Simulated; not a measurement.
# Simulated STM of Al(533)

Wanted: filled- and empty-state images of Al(533).

Program: an electronic-structure code. Level of theory: plane-wave DFT, LDA, built-in PAW, in the first sound run; inputs show where later runs differ. Results are calculated unless marked as measured.

This is a report of a sequence of runs, with most program output left out.

### 1. Set-up

The cell holds 11 atoms: 11 Al. Its edges and angles: a = 2.864 Å, b = 9.498 Å, c = 23.176 Å, α = 90.0°, β = 90.0°, γ = 98.7°. Vacuum lies along c.

### 2. Relaxing the slab

The structure is relaxed first, because levels and dipoles at a surface follow the positions of the outer atoms.

Input file input.yaml:

```yaml
crystal:
  lattice:
    - [2.86378246, 0.0, 0.0]
    - [-1.43189123, 9.38953873, 0.0]
    - [0.0, 0.0, 23.1761920985]
  atoms:
    - { symbol: Al, position: [0.11627907, 0.23255814, 0.366755676] }
    - { symbol: Al, position: [0.48837209, 0.97674419, 0.3934045408] }
    - { symbol: Al, position: [0.86046512, 0.72093023, 0.4200534056] }
    - { symbol: Al, position: [0.23255814, 0.46511628, 0.4467022704] }
    - { symbol: Al, position: [0.60465116, 0.20930233, 0.4733511352] }
    - { symbol: Al, position: [0.97674419, 0.95348837, 0.5] }
    - { symbol: Al, position: [0.34883721, 0.69767442, 0.5266488648] }
    - { symbol: Al, position: [0.72093023, 0.44186047, 0.5532977296] }
    - { symbol: Al, position: [0.09302326, 0.18604651, 0.5799465944] }
    - { symbol: Al, position: [0.46511628, 0.93023256, 0.6065954592] }
    - { symbol: Al, position: [0.8372093, 0.6744186, 0.633244324] }
kpoints:
  mp_grid: { grid: [10, 3, 1] }
hamiltonian:
  xc: lda
scf:
  occupations: { method: fermi_dirac, width: 0.1 }
  convergence: { dr2_threshold: 1.0e-08 }
efield:
  axis: 3
  dipole_correction: true
  ramp_position: 0.97
  ramp_width: 0.06
relax:
  f_tol: 0.015
  max_steps: 90
  constraints: [{ sites: [0, 1, 2] }]
output:
  write_potential: true
  write_density: true
  volumetric_format: npy
```

On the command line:

```console
$ dft run input.yaml --threads 2 --pin off --max-ram 3072MiB --backend cpu --events-out ev --progress --plain --runs-dir out
```

Elapsed: 80 s, on 2 threads of Arm Neoverse N1, shared host; peak memory 0.68 GiB; 2.6 min of CPU time.

Relaxation path:

| step | energy less that of the first step (eV) | largest force component (eV/Å) |
| --- | --- | --- |
| 1 | 0.0000 | 0.2144 |
| 2 | -0.0506 | 0.1067 |
| 3 | -0.0561 | 0.0239 |
| 4 | -0.0565 | 0.0038 |

The atoms that moved most (Å):

| atom | dx | dy | dz | length |
| --- | --- | --- | --- | --- |
| Al10 | -0.008 | -0.108 | -0.132 | 0.171 |
| Al11 | -0.010 | -0.051 | -0.145 | 0.154 |
| Al9 | -0.006 | -0.094 | -0.092 | 0.132 |
| Al7 | -0.010 | -0.071 | -0.084 | 0.111 |
| Al4 | 0.004 | -0.003 | -0.098 | 0.098 |
| Al8 | -0.011 | -0.089 | -0.007 | 0.090 |
| Al6 | -0.004 | -0.039 | -0.063 | 0.074 |
| Al5 | 0.002 | -0.022 | -0.039 | 0.044 |

Numbers from this step:

| Item | Value |
| --- | --- |
| energy at zero smearing | -5638.0011 eV |
| work function, upper face | 4.294 eV |
| dipole along the normal | -5.16e-4 e·Å |

The relaxation took 4 steps and lowered the energy by 0.056 eV; the largest force on the free atoms ends at 0.0038 eV/Å.

The work function of the upper face is 4.29 eV.

### 3. Band densities for the images

This step: plane-wave DFT, LDA, built-in PAW; Tersoff-Hamann images.

In the Tersoff-Hamann model the current follows the density of the states between the Fermi level and the bias, at the tip's place. That density is a faint tail, so the mesh is dense, empty bands are added and converged tightly, and narrow windows give the spectrum.

Input file input.yaml:

```yaml
crystal:
  lattice:
    - [2.86378246, 0.0, 0.0]
    - [-1.43189123, 9.38953873, 0.0]
    - [0.0, 0.0, 23.1761920985]
  atoms:
    - { symbol: Al, position: [0.11627907, 0.23255814, 0.366755676] }
    - { symbol: Al, position: [0.488372095, 0.97674419, 0.3934045408] }
    - { symbol: Al, position: [0.860465115, 0.72093023, 0.4200534056] }
    - { symbol: Al, position: [0.2337076117, 0.4647813112, 0.4424596386] }
    - { symbol: Al, position: [0.6042388657, 0.206977361, 0.4716893055] }
    - { symbol: Al, position: [0.9734047742, 0.9493009231, 0.4972988777] }
    - { symbol: Al, position: [0.3417160921, 0.6901436728, 0.5230043384] }
    - { symbol: Al, position: [0.7122996146, 0.4324077515, 0.5529907392] }
    - { symbol: Al, position: [0.0858545325, 0.1759870002, 0.5759902959] }
    - { symbol: Al, position: [0.456567257, 0.9187375988, 0.6008962362] }
    - { symbol: Al, position: [0.8310872838, 0.6690355641, 0.626989818] }
kpoints:
  mp_grid: { grid: [22, 8, 1] }
hamiltonian:
  xc: lda
scf:
  occupations: { method: fermi_dirac, width: 0.05 }
  convergence: { dr2_threshold: 1.0e-09 }
  n_extra_bands: 23
efield:
  axis: 3
  dipole_correction: true
  ramp_position: 0.97
  ramp_width: 0.06
output:
  band_densities:
    - { e_range: [-0.1, 0] }
    - { e_range: [-0.5, 0] }
    - { e_range: [-1.0, 0] }
    - { e_range: [0, 0.1] }
    - { e_range: [0, 0.5] }
    - { e_range: [0, 1.0] }
    - { e_range: [-2.0, -1.8] }
    - { e_range: [-1.8, -1.6] }
    - { e_range: [-1.6, -1.4] }
    - { e_range: [-1.4, -1.2] }
    - { e_range: [-1.2, -1.0] }
    - { e_range: [-1.0, -0.8] }
    - { e_range: [-0.8, -0.6] }
    - { e_range: [-0.6, -0.4] }
    - { e_range: [-0.4, -0.2] }
    - { e_range: [-0.2, 0.0] }
    - { e_range: [0.0, 0.2] }
    - { e_range: [0.2, 0.4] }
    - { e_range: [0.4, 0.6] }
    - { e_range: [0.6, 0.8] }
    - { e_range: [0.8, 1.0] }
    - { e_range: [1.0, 1.2] }
    - { e_range: [1.2, 1.4] }
    - { e_range: [1.4, 1.6] }
    - { e_range: [1.6, 1.8] }
    - { e_range: [1.8, 2.0] }
  band_residual_tolerance: 0.0001
  dos: { projected: true, e_range: [-5, 4] }
  write_potential: true
  write_density: true
  volumetric_format: npy
```

Elapsed: 4.7 min, on 2 threads; peak memory 2.5 GiB; 9.3 min of CPU time.

This step gave:

```yaml
energy_at_zero_smearing: -5637.9862 eV
work_function_upper_face: 4.295 eV
dipole_along_the_normal: -5.61e-4 e·Å
decay_constant_at_minus_0p1_v: 1.239 Å⁻¹
decay_constant_at_minus_0p5_v: 1.203 Å⁻¹
decay_constant_at_minus_1_v: 1.226 Å⁻¹
decay_constant_at_plus_0p1_v: 1.185 Å⁻¹
decay_constant_at_plus_0p5_v: 1.193 Å⁻¹
decay_constant_at_plus_1_v: 1.038 Å⁻¹
```

Tip height over the top atom over a1 and a2. Constant current at the density 3.963e-07 e/Å^3, sample bias +0.1 V.

Values in Å, 12 rows by 16 columns, each cell a mean:
```
3.73 3.73 3.73 3.73 3.73 3.73 3.73 3.73 3.74 3.74 3.74 3.74 3.74 3.74 3.74 3.74
3.97 3.96 3.96 3.95 3.94 3.93 3.92 3.92 3.92 3.93 3.94 3.94 3.96 3.96 3.97 3.97
4.53 4.53 4.52 4.52 4.51 4.51 4.50 4.50 4.50 4.51 4.51 4.52 4.53 4.53 4.53 4.53
4.84 4.84 4.84 4.83 4.83 4.83 4.83 4.83 4.83 4.84 4.84 4.84 4.84 4.84 4.85 4.84
4.94 4.93 4.93 4.93 4.93 4.93 4.93 4.93 4.93 4.93 4.94 4.94 4.94 4.94 4.94 4.94
4.86 4.85 4.85 4.85 4.85 4.85 4.85 4.85 4.85 4.86 4.86 4.86 4.86 4.86 4.86 4.86
4.59 4.59 4.59 4.59 4.59 4.59 4.59 4.59 4.60 4.60 4.60 4.60 4.60 4.60 4.60 4.60
4.19 4.19 4.19 4.19 4.19 4.19 4.19 4.19 4.20 4.20 4.20 4.20 4.20 4.20 4.20 4.19
3.76 3.76 3.76 3.76 3.76 3.76 3.76 3.76 3.76 3.76 3.76 3.76 3.76 3.76 3.76 3.76
3.59 3.59 3.59 3.59 3.59 3.59 3.59 3.59 3.59 3.59 3.59 3.59 3.59 3.59 3.59 3.59
3.69 3.69 3.69 3.69 3.70 3.70 3.70 3.70 3.70 3.70 3.70 3.70 3.70 3.70 3.70 3.70
3.77 3.77 3.77 3.77 3.77 3.77 3.78 3.78 3.78 3.78 3.78 3.78 3.77 3.77 3.77 3.77
```
Columns: a1 from 0 to 0.95; rows upwards: a2 from 0 to 0.984.

Tip height over the top atom over a1 and a2. Constant current at the density 2.110e-06 e/Å^3, sample bias +0.5 V.

Values in Å, 12 rows by 16 columns, each cell a mean:
```
4.06 4.06 4.07 4.07 4.08 4.09 4.09 4.09 4.09 4.09 4.09 4.08 4.08 4.07 4.07 4.06
4.34 4.34 4.33 4.33 4.33 4.33 4.33 4.33 4.33 4.33 4.33 4.33 4.34 4.34 4.34 4.34
4.64 4.64 4.64 4.63 4.63 4.63 4.62 4.62 4.63 4.63 4.63 4.64 4.64 4.64 4.65 4.65
4.84 4.84 4.83 4.83 4.83 4.82 4.82 4.83 4.83 4.83 4.84 4.84 4.84 4.84 4.85 4.84
4.89 4.89 4.88 4.88 4.88 4.88 4.88 4.88 4.88 4.89 4.89 4.89 4.90 4.90 4.90 4.89
4.79 4.79 4.78 4.78 4.78 4.78 4.78 4.79 4.79 4.79 4.80 4.80 4.80 4.80 4.80 4.79
4.52 4.52 4.52 4.51 4.52 4.52 4.52 4.52 4.53 4.53 4.53 4.54 4.54 4.53 4.53 4.53
4.13 4.13 4.13 4.13 4.13 4.13 4.13 4.14 4.14 4.14 4.14 4.14 4.14 4.14 4.14 4.13
3.75 3.75 3.75 3.75 3.75 3.75 3.75 3.75 3.75 3.75 3.75 3.75 3.75 3.75 3.75 3.75
3.63 3.63 3.63 3.63 3.63 3.63 3.63 3.62 3.62 3.62 3.62 3.62 3.62 3.63 3.63 3.63
3.75 3.75 3.75 3.75 3.76 3.76 3.77 3.77 3.78 3.78 3.77 3.77 3.77 3.76 3.75 3.75
3.93 3.93 3.94 3.94 3.95 3.96 3.97 3.97 3.98 3.97 3.97 3.96 3.95 3.95 3.94 3.93
```
Columns: a1 from 0 to 0.95; rows upwards: a2 from 0 to 0.984.

Tip height over the top atom over a1 and a2. Constant current at the density 1.415e-07 e/Å^3, sample bias -0.1 V.

Ten even steps from '_' (3.69 Å) to '@' (4.88 Å):
```
::::::::::::::::::----------::::::::::::
------------====================--------
++++++++++++++++++++++++++++++++++++++++
****************************************
##########################%%%%%%%%%%%%%%
%%%%%%%%%%%%%%%%%%%%%%%%%%%%%%@@@@@@@@%%
@@@@@@@@@@@@@@@@@@@@@@@@@@@@@@@@@@@@@@@@
@@@@@@@@@@@@@@@@@@@@@@@@@@@@@@@@@@@@@@@@
@@@@@@@@@@@@@@@@@@@@@@@@@@@@@@@@@@@@@@@@
@@@@@@@@@@@@@@@@@@@@@@@@@@@@@@@@@@@@@@@@
%%%%%%%%%%%%%%%%%%%%%%%%%%%%%%%%%%%%%%%%
########################################
****************************************
========================================
::::::::::::::::::::::::::::::::::::::::
________________________________________
________________________________________
________________________________________
________________________________________
______________________....______________
______..................................
......::::::::::::::::::::::::::::::::..
```
Columns: a1 from 0 to 0.95; rows upwards: a2 from 0 to 0.984.

Tip height over the top atom over a1 and a2. Constant current at the density 1.442e-04 e/Å^3, sample bias -1 V.

Ten even steps from '_' (1.90 Å) to '@' (3.48 Å):
```
========================================
================++++++++================
++++++++++++++++++++++++++++++++++++++++
****************************************
########################################
%%%%%%%%%%%%%%%%%%%%%%%%%%%%%%%%%%%%%%%%
@@@@@@@@@@@@@@@@@@@@@@@@@@@@@@@@@@@@@@@@
@@@@@@@@@@@@@@@@@@@@@@@@@@@@@@@@@@@@@@@@
@@@@@@@@@@@@@@@@@@@@@@@@@@@@@@@@@@@@@@@@
@@@@@@@@@@@@@@@@@@@@@@@@@@@@@@@@@@@@@@@@
%%%%%%%%%%%%%%%%%%%%%%%%%%%%%%%%%%%%%%%%
************************############****
======================++++++++++++++====
::::::::::::::::::::::::::::::::::::::::
________________________________________
________________________________________
________________________________________
................__________________......
........................................
::::::::::::::::::::::::::::::::::::::::
----------------------------------------
------==============================----
```
Columns: a1 from 0 to 0.95; rows upwards: a2 from 0 to 0.984.

Density over a1 and a2. Constant height 4.5 Å over the top atom, sample bias -0.5 V.

Values in units of 1e-6 e/Å³, 12 rows by 16 columns, each cell a mean:
```
0.5 0.5 0.5 0.5 0.5 0.5 0.5 0.5 0.5 0.5 0.5 0.5 0.5 0.5 0.5 0.5
1.2 1.2 1.2 1.2 1.2 1.1 1.1 1.1 1.1 1.1 1.2 1.2 1.2 1.2 1.2 1.2
2.9 2.9 2.9 2.9 2.8 2.8 2.8 2.8 2.8 2.8 2.9 2.9 2.9 3.0 3.0 3.0
5.1 5.1 5.0 5.0 4.9 4.9 4.9 4.9 5.0 5.0 5.1 5.1 5.2 5.2 5.2 5.2
5.9 5.9 5.8 5.8 5.7 5.7 5.8 5.8 5.9 5.9 6.0 6.0 6.0 6.0 6.0 6.0
4.6 4.6 4.5 4.5 4.5 4.5 4.5 4.6 4.6 4.6 4.7 4.7 4.7 4.7 4.7 4.6
2.4 2.4 2.4 2.4 2.4 2.4 2.4 2.4 2.4 2.5 2.5 2.5 2.5 2.5 2.5 2.4
1.1 1.1 1.1 1.1 1.1 1.1 1.1 1.1 1.1 1.1 1.1 1.1 1.1 1.1 1.1 1.1
0.5 0.5 0.5 0.5 0.5 0.5 0.5 0.5 0.5 0.5 0.5 0.5 0.5 0.5 0.5 0.5
0.3 0.3 0.3 0.3 0.3 0.3 0.3 0.3 0.3 0.3 0.3 0.3 0.3 0.3 0.3 0.3
0.3 0.3 0.3 0.3 0.3 0.3 0.3 0.3 0.3 0.3 0.3 0.3 0.3 0.3 0.3 0.3
0.3 0.3 0.4 0.4 0.4 0.4 0.4 0.4 0.4 0.4 0.4 0.4 0.4 0.4 0.4 0.3
```
Columns: a1 from 0 to 0.95; rows upwards: a2 from 0 to 0.984.

The local density of states 4 A over the top atom by energy, zero at the Fermi level; values in e/(Å³ eV):

| energy (eV) | mean over the cell | over Al (atom 11) |
| --- | --- | --- |
| -1.90 | 8.0e-6 | 2.3e-5 |
| -1.70 | 7.8e-6 | 2.1e-5 |
| -1.50 | 5.5e-6 | 1.5e-5 |
| -1.30 | 7.2e-6 | 1.8e-5 |
| -1.10 | 1.2e-5 | 3.4e-5 |
| -0.90 | 1.1e-5 | 2.8e-5 |
| -0.70 | 8.4e-6 | 2.4e-5 |
| -0.50 | 1.6e-5 | 4.6e-5 |
| -0.30 | 1.9e-5 | 5.7e-5 |
| -0.10 | 9.3e-6 | 2.8e-5 |
| -0.05 | 4.9e-6 | 1.4e-5 |
| 0.05 | 1.3e-5 | 4.0e-5 |
| 0.10 | 1.4e-5 | 4.2e-5 |
| 0.30 | 1.4e-5 | 4.1e-5 |
| 0.50 | 1.1e-5 | 2.5e-5 |
| 0.70 | 2.7e-5 | 5.3e-5 |
| 0.90 | 8.5e-5 | 1.3e-4 |
| 1.10 | 6.7e-5 | 1.1e-4 |
| 1.30 | 1.1e-4 | 2.2e-4 |
| 1.50 | 1.0e-4 | 1.9e-4 |
| 1.70 | 1.3e-4 | 2.7e-4 |
| 1.90 | 1.1e-4 | 2.3e-4 |

States from -0.5 to 0 eV. The planar mean of the window's density by height over the top atom:

| height over the top atom (Å) | planar mean of the window's density (e/Å³) |
| --- | --- |
| 1.50 | 0.00208 |
| 1.75 | 0.00127 |
| 2.00 | 7.5e-4 |
| 2.25 | 4.4e-4 |
| 2.50 | 2.5e-4 |
| 2.75 | 1.4e-4 |
| 3.00 | 7.8e-5 |
| 3.25 | 4.3e-5 |
| 3.50 | 2.4e-5 |
| 3.75 | 1.3e-5 |
| 4.00 | 7.1e-6 |
| 4.25 | 3.9e-6 |
| 4.50 | 2.1e-6 |
| 4.75 | 1.2e-6 |
| 5.00 | 6.4e-7 |
| 5.25 | 3.5e-7 |
| 5.50 | 1.9e-7 |
| 5.75 | 1.0e-7 |
| 6.00 | 5.7e-8 |
| 6.25 | 3.1e-8 |
| 6.50 | 1.7e-8 |
| 6.75 | 9.6e-9 |
| 7.00 | 5.3e-9 |

Projected DOS per atom over height of the atomic layer and energy from the Fermi level. Layers: Al Al Al Al Al Al Al Al Al Al Al from below.

Ten even steps from '0' (0.252 states/eV) to '9' (0.643 states/eV), each cell a mean:
```
88767776788
88666666688
76445454467
76543544567
96665656669
97875547879
76655555767
77654635667
44442124444
62222122226
96654445669
74431213437
74433233447
54442124545
73442214436
56542424565
43231113234
32131213123
12231013221
00110001100
11221212211
22111111122
```
Columns: height of the atomic layer (Å) from 8.5 to 14.5 (not evenly spaced); rows upwards: energy from the Fermi level (eV) from -4.97 to 3.92.

Band density in the ca plane at fractional y = 0.669, with atoms of Al within 0.2 Å of it.

Ten steps, logarithmic in the rise over the least value, from '0' (0.00 × 1e-3 Å⁻³) to '9' (2.55 × 1e-3 Å⁻³), each cell a mean:
```
00000000012357899888777888888766898653100000
00000000012357899888777888888656898653100000
00000000012356899998888899988778998643100000
00000000001346789999999889998889987643100000
00000000001245788999999778998889887542100000
00000000001245678999999778998888887542100000
00000000001346789999999889998889987542100000
00000000012356899998888889988878997643100000
```
Columns run along c (16.0 Å, from fractional 0.15 to 0.84 of the cell), rows up along a (2.9 Å). Atoms in or near the plane, at fractional coordinates: Al at (0.52, 0.34), Al at (0.63, 0.83).

Band density in the ca plane at fractional y = 0.669, with atoms of Al within 0.2 Å of it.

Ten steps, logarithmic in the rise over the least value, from '0' (0.00 × 1e-2 Å⁻³) to '9' (2.33 × 1e-2 Å⁻³), each cell a mean:
```
00000000012356899888888888888766999754210000
00000000012356899888888888888766999754210000
00000000001346899888888889988878998753210000
00000000001346789988899878998889998653210000
00000000001245678888898767998888987653210000
00000000001245678888898667998788887643210000
00000000001346789988899878998889998653210000
00000000001346899988888889988878998753210000
```
Columns run along c (16.0 Å, from fractional 0.15 to 0.84 of the cell), rows up along a (2.9 Å). Atoms in or near the plane, at fractional coordinates: Al at (0.52, 0.34), Al at (0.63, 0.83).

Band density in the ca plane at fractional y = 0.669, with atoms of Al within 0.2 Å of it.

Ten steps, logarithmic in the rise over the least value, from '0' (0.00 × 1e-2 Å⁻³) to '9' (4.44 × 1e-2 Å⁻³), each cell a mean:
```
00000000011356899888888888898767999754210000
00000000011356899878888888898766999754210000
00000000001356899888888889998878998753210000
00000000001346789988898878998889998653210000
00000000001245788888898667998889987653210000
00000000001245788888898667998889987643210000
00000000001346789988899878998889998653210000
00000000001346899888888889998878998753210000
```
Columns run along c (16.0 Å, from fractional 0.15 to 0.84 of the cell), rows up along a (2.9 Å). Atoms in or near the plane, at fractional coordinates: Al at (0.52, 0.34), Al at (0.63, 0.83).

By hand: a state at energy E under a flat barrier decays with κ = 0.512 √(barrier in eV) Å⁻¹. For the window at +0.1 V the mean barrier is 4.30 − (+0.05) = 4.25 eV, so κ = 1.06 Å⁻¹ for states at the zone centre; the fit gives 1.19 Å⁻¹. It is larger, as for states with momentum along the surface, which decay faster.

Over the biases and setpoints the corrugation runs from 0.85 to 1.7 Å.

### 4. Another functional: hamiltonian.xc = "r2scan"

This step: plane-wave DFT, r2SCAN, built-in PAW; Tersoff-Hamann images, but for the change named below.

The geometry is kept and the functional is r2SCAN; other changes against the main runs: but for the change named below files and cutoff 420 → 500.

input.yaml, the sections that differ from step 3:

```yaml
hamiltonian:
  xc: r2scan
output:
  band_densities: [{ e_range: [-0.5, 0] }, { e_range: [0, 0.5] }]
  write_potential: true
  write_density: true
  volumetric_format: npy
# crystal, kpoints, scf, efield: as in step 3
```

Elapsed: 12 min, on 2 threads; peak memory 2.8 GiB.

Numbers from this step:

| Property | Result |
| --- | --- |
| energy at zero smearing | -5941.0425 eV |
| work function, upper face | 4.205 eV |
| dipole along the normal | -2.79e-4 e·Å |
| decay constant at -0.5 V | 1.222 Å⁻¹ |
| decay constant at +0.5 V | 1.219 Å⁻¹ |

Tip height over the top atom over a1 and a2. Constant current at the density 6.470e-05 e/Å^3, sample bias -0.5 V.

Ten even steps from '0' (1.90 Å) to '9' (3.50 Å):
```
344444444444444444444433
444444444444444444444444
555554444444444444555555
666666555555555666666666
777777777777777777777777
888888888888888888888888
999999999999999999999999
999999999999999999999999
999999999999999999999999
999999999999999999999999
888888888888888899999988
777777777777777888888877
666666666666666666666666
444444444444444444444444
222222222222222222222222
000000000000000000000000
000000000000000000000000
000000000000000000000000
111111100000000000000001
111111111111111111111111
111111122222222222222111
222222222223333322222222
333333333333333333333333
333333444444444444333333
```
Columns: a1 from 0 to 0.958; rows upwards: a2 from 0 to 0.958.

Tip height over the top atom over a1 and a2. Constant current at the density 6.376e-05 e/Å^3, sample bias +0.5 V.

Ten even steps from '0' (1.94 Å) to '9' (3.48 Å):
```
444444444444444444444444
445555555555555555554444
555555555555555555555555
666666666666666666666666
877777777777777777788888
888888888888888888899999
999999999999999999999999
999999999999999999999999
999999999999999999999999
999999999999999999999999
888888888888888888888888
777777777777777777777777
666555555666666666666666
444433444444444444444444
222211222222222222222222
000000000000000000000000
000000000000000000000000
000000000000000000000000
111111100000000000000001
111111111111111111111111
111111122222222222222111
222222222233333322222222
333333333333333333333333
333344444444444444444333
```
Columns: a1 from 0 to 0.958; rows upwards: a2 from 0 to 0.958.

The work function comes to 4.21 eV, -0.09 eV from the first level.

(Continued in part 2 of 2.)

[Logs are printed without paths, hosts, clocks, repeated set-up lines and the standing remarks that a program may print on its own settings, such as how far it seeks lower states.]

[Hosts, paths, dates, database ids (printed as entryN), source tags and the programs' standing remarks are cut or masked in the printed files.]
